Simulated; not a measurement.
**Band gap of GaN (honeycomb bilayer) from density functionals to GW**

What gap does each level of theory give for GaN (honeycomb bilayer), and in what time?

Calculated with an electronic-structure code; density functionals, hybrids and G0W0, plane waves, PAW.

This is a report of a sequence of runs, with most program output left out.

**1. The starting structure**

The cell holds 4 atoms: 2 Ga and 2 N. Cell: a = 3.211 Å, b = 3.211 Å, c = 29.400 Å, α = 90.0°, β = 90.0°, γ = 120.0°. Regions: layer 1 (GaN-hc), 2 atoms (1 Ga and 1 N); layer 2 (GaN-hc), 2 atoms (1 Ga and 1 N). Vacuum lies along c.

The structure was relaxed with PBE-D3(BJ). The runs that relaxed it are not among those shown. The Coulomb interaction is cut off across the vacuum.

The logs state that the PAW files were generated under PBE.

**2. PBE on the 9×9×1 mesh**

Levels along a band path and on the mesh show where this functional puts the band edges.

This step: DFT, PBE, plane waves, PAW; PAW set soft_1.

input.yaml reads:

```yaml
crystal:
  lattice:
    - [3.2113904918, 0.0, 0.0]
    - [-1.6056952459, 2.7811457474, 0.0]
    - [0.0, 0.0, 29.4]
  atoms:
    - { symbol: Ga, position: [0.3333333333, 0.6666666667, 0.4485857969] }
    - { symbol: "N", position: [0.6666666667, 0.3333333333, 0.4473506236] }
    - { symbol: Ga, position: [0.0, 0.0, 0.5521986251] }
    - { symbol: "N", position: [0.3333333333, 0.6666666667, 0.5526493764] }
  periodic: [true, true, false]
kpoints:
  mp_grid: { grid: [9, 9, 1] }
  band_path:
    path:
      - [0, 0, 0]
      - [0.5, 0, 0]
      - [0.3333333333333, 0.3333333333333, 0]
      - [0, 0, 0]
    npoints: 10
hamiltonian:
  xc: pbe
  pseudopotentials: { kind: paw, paw: { folder: soft_1 } }
scf:
  occupations: { method: fermi_dirac, width: 0.02 }
  n_extra_bands: 5
output:
  eigenvalues: true
  write_density: true
  write_potential: true
  elf: true
  volumetric_format: npy
```

Started as:

```sh
dft run input.yaml --threads 4 --pin off --max-ram 17510MiB --backend cpu --events-out ev --progress --plain --runs-dir out
```

The job ended after 8.1 s (4 threads of Arm Neoverse N1, shared host; peak memory 0.5 GiB; 31 s of CPU time).

This step gave:

* filled bands: 18
* gap: 1.687 eV
* valence top at: K
* conduction bottom at: Γ
* least direct gap: 1.934 eV
* cell height: 29.4 Å
* thickness between outer atoms: 3.096 Å
* ionisation potential (top face): 4.878 eV
* electron affinity (top face): 3.191 eV

Over mesh and path the gap is 1.687 eV, from k = (0.333, 0.333, 0.000) to k = Γ. The least direct gap found is 1.934 eV, at k = Γ. The program's warnings for this run: xc potential rough in thin density.

**3. PBE+SOC on the 9×9×1 mesh**

This run has two-component orbitals with spin-orbit coupling.

This step: DFT, PBE with spin-orbit coupling, plane waves, PAW; PAW set soft_1.

input.yaml, the sections that differ from step 2:

```yaml
kpoints:
  mp_grid: { grid: [9, 9, 1] }
  band_path:
    path: [[0.0, 0.0, 0.0], [0.5, 0.0, 0.0], [0.3333333333, 0.3333333333, 0.0]]
    npoints: 1
hamiltonian:
  xc: pbe
  pseudopotentials: { kind: paw_fr, paw: { folder: soft_1 } }
scf:
  occupations: { method: fixed }
  n_extra_bands: 10
magnetization:
  noncollinear: true
  spin_orbit: true
# crystal, output: as in step 2
```

The job ended after 32 s (4 threads; peak memory 1.3 GiB).

Numbers from this step:

```yaml
gap: 1.684 eV
valence_top_at: K
conduction_bottom_at: Γ
least_direct_gap: 1.928 eV
cell_height: 29.4 Å
thickness_between_outer_atoms: 3.096 Å
ionisation_potential_top_face: 4.875 eV
electron_affinity_top_face: 3.190 eV
```

Over mesh and listed points the gap is 1.684 eV, from k = (0.333, 0.333, 0.000) to k = Γ. The least direct gap found is 1.928 eV, at k = Γ. PBE+SOC against PBE: 1.684 − 1.687 = −0.003 eV, with the same mesh, set of files (read in its fully relativistic form for the spin-orbit run) and cutoff, and both edges at the same k points. The spin-orbit run sees mesh and listed points alone, so its gap is an upper bound: the coupling can move an edge off these points, the more so as this crystal has no centre of inversion, and the change over the zone, its sign included where it is small, is not known. The program's warnings for this run: xc potential rough in thin density.

**4. HSE06 on the 6×6×1 mesh**

HSE06 mixes in a quarter of exact exchange at short range.

This step: DFT, HSE06, plane waves, PAW; PAW set soft_1.

input.yaml, the sections that differ from step 3:

```yaml
kpoints:
  mp_grid: { grid: [6, 6, 1] }
  band_path:
    path: [[0.0, 0.0, 0.0], [0.5, 0.0, 0.0], [0.3333333333, 0.3333333333, 0.0]]
    npoints: 1
hamiltonian:
  xc: hse06
  pseudopotentials: { kind: paw, paw: { folder: soft_1 } }
scf:
  occupations: { method: fixed }
  n_extra_bands: 5
# crystal, output: as in step 3
# magnetization: removed
```

Wall time 84 s (4 threads); peak memory 2.9 GiB.

This step gave:

```yaml
gap: 2.941 eV
valence_top_at: K
conduction_bottom_at: Γ
least_direct_gap: 3.130 eV
ionisation_potential_top_face: 5.580 eV
electron_affinity_top_face: 2.639 eV
exact_exchange_fraction: 0.25
```

Over mesh and listed points the gap is 2.941 eV, from k = (0.333, 0.333, 0.000) to k = Γ. The least direct gap found is 3.130 eV, at k = Γ. HSE06 against PBE: 2.941 − 1.687 = +1.254 eV. The runs also differ in mesh (9×9×1 and 6×6×1), so how much of this comes from the functional alone is not known. The program's warnings for this run: xc potential rough in thin density.

**5. G0W0@PBE, 6×6×1 mesh, 387 empty bands, screening to 75 eV, PAW set soft_1 files**

G0W0 replaces the xc potential by a self-energy built once from the orbitals of the start. Levels are corrected in the window of bands that the input names, at points of the mesh.

This step: G0W0 on PBE, plane waves, PAW; PAW set soft_1.

input.yaml reads:

```yaml
crystal:
  lattice:
    - [3.2113904918, 0.0, 0.0]
    - [-1.6056952459, 2.7811457474, 0.0]
    - [0.0, 0.0, 29.4]
  atoms:
    - { symbol: Ga, position: [0.3333333333, 0.6666666667, 0.4485857969] }
    - { symbol: "N", position: [0.6666666667, 0.3333333333, 0.4473506236] }
    - { symbol: Ga, position: [0.0, 0.0, 0.5521986251] }
    - { symbol: "N", position: [0.3333333333, 0.6666666667, 0.5526493764] }
  periodic: [true, true, false]
kpoints:
  mp_grid: { grid: [6, 6, 1] }
hamiltonian:
  xc: pbe
  pseudopotentials: { kind: paw, paw: { folder: soft_1 } }
scf:
  occupations: { method: fixed }
  convergence: { dr2_threshold: 1.0e-10 }
gw:
  n_empty_bands: 387
  ecut_chi: 75.0
  qp_bands: [v2, c2]
  qp_kpoints: band_edges
  screening: { model: contour_deformation }
```

Run time: 4.4 min. Hardware: 4 threads; peak memory 3.2 GiB.

This step gave:

```
bands summed                                    : 405
plane waves in the screening matrix             : 365
G0W0 gap over the corrected points              : 3.242 eV
k of the valence top                            : 0.3333, 0.3333, 0
k of the conduction bottom                      : 0, 0, 0
starting gap on the mesh                        : 1.686 eV
Z at the valence top                            : 0.7269
Z at the conduction bottom                      : 0.7911
least direct G0W0 gap over the corrected points : 3.500 eV
```

Over 6 of 7 irreducible mesh points the G0W0 gap is 3.242 eV, from k = (0.333, 0.333, 0.000) to k = Γ. The PBE gap of this run on the mesh is 1.686 eV. The two states that bound the G0W0 gap lie that far apart at the start, so the correction of the gap is 3.242 − 1.686 = +1.556 eV.

**6. All levels together**

Each gap is the least one over the points named; times are wall times on shared hosts, not benchmarks. A G0W0 time includes the run's own self-consistent start. Runs with listed points see these and the mesh alone, so an edge that moves elsewhere is missed. Rows marked * are further runs, not shown as steps, whose inputs differ from the G0W0 step on the same start in the columns given; solver thresholds can differ too.

```csv
level,mesh,"files, cutoff","bands summed, screening",points,gap (eV),valence top,conduction bottom,least direct gap (eV),time
PBE,9×9×1,"soft_1 PAW, 420 eV",-,mesh and path,1.687,"(0.333, 0.333, 0.000)",Γ,1.934,8.1 s
PBE+SOC,9×9×1,"soft_1 PAW, 420 eV",-,mesh and listed points,1.684,"(0.333, 0.333, 0.000)",Γ,1.928,32 s
HSE06,6×6×1,"soft_1 PAW, 420 eV",-,mesh and listed points,2.941,"(0.333, 0.333, 0.000)",Γ,3.130,84 s
G0W0@PBE*,6×6×1,"soft_1 PAW, 420 eV","174, 41 eV",6 of 7 irreducible mesh points,3.113,"(0.333, 0.333, 0.000)",Γ,3.317,51 s
G0W0@PBE,6×6×1,"soft_1 PAW, 420 eV","405, 75 eV",6 of 7 irreducible mesh points,3.242,"(0.333, 0.333, 0.000)",Γ,3.500,4.4 min
```

**7. What came out**

| Quantity | Value |
| --- | --- |
| PBE, over mesh and path | 1.687 eV |
| PBE+SOC, over mesh and listed points | 1.684 eV |
| HSE06, over mesh and listed points | 2.941 eV |
| G0W0@PBE (405 bands, 6×6×1), over 6 of 7 irreducible mesh points | 3.242 eV |
| known limits | finite bands, screening cutoff and k mesh; no spin-orbit coupling in G0W0; d shells not analysed |

What this shows: The rows run from 1.684 eV (PBE+SOC) to 3.242 eV (G0W0@PBE (405 bands, 6×6×1)). They differ in mesh, bands and screening cutoff of G0W0 and the points over which the gap was sought as well as in level, so only pairs that share these are like for like. PBE+SOC against PBE: 1.684 − 1.687 = −0.003 eV, with the same mesh, set of files (read in its fully relativistic form for the spin-orbit run) and cutoff, and both edges at the same k points. The spin-orbit run sees mesh and listed points alone, so its gap is an upper bound: the coupling can move an edge off these points, the more so as this crystal has no centre of inversion, and the change over the zone, its sign included where it is small, is not known. G0W0@PBE (405 bands, 6×6×1) moves the gap of its own start on the mesh by 3.242 − 1.686 = +1.556 eV, between the same two levels. Both edges that PBE shows over mesh and path lie at k points where levels were corrected. Levels at other points were not corrected, so a lower G0W0 gap elsewhere in the zone is not ruled out. What spin-orbit coupling does to the G0W0 levels was not computed, so no sum with the G0W0 gap is formed. For G0W0@PBE: from 174 bands and 41 eV to 405 bands and 75 eV the gap moves by 3.242 − 3.113 = +0.129 eV; bands and screening cutoff rise together, so their parts are not told apart. Two runs can't test a law of convergence, so the limit is not known. The G0W0 runs are scalar-relativistic. One-shot GW is known to converge slowly in bands for compounds with shallow d shells. The cell holds Ga; the filling of the d shell and its place against the gap were not analysed here. No pair of G0W0 runs that differ in the mesh alone is shown (6×6×1 is a supercell whose nearest images lie 19 Å apart), so the error from the mesh is not known here. G0W0 is shown with one set of atomic data (soft_1 PAW), so the error from the files is not known here.

[Paths, hosts, dates, memory and timing lines, banners, echoed tables and standing remarks are left out of the program output.]

[Logs are printed without paths, hosts, clocks, repeated set-up lines and the standing remarks that a program may print on its own settings, such as how far it seeks lower states.]

[Runs of the session that timed out or met a known fault of the program may be left out.]

[Cells called generated may have been cut or substituted from an entry of the Crystallography Open Database or the Materials Project.]

[Hosts, paths, dates, database ids (printed as entryN), source tags and the programs' standing remarks are cut or masked in the printed files.]
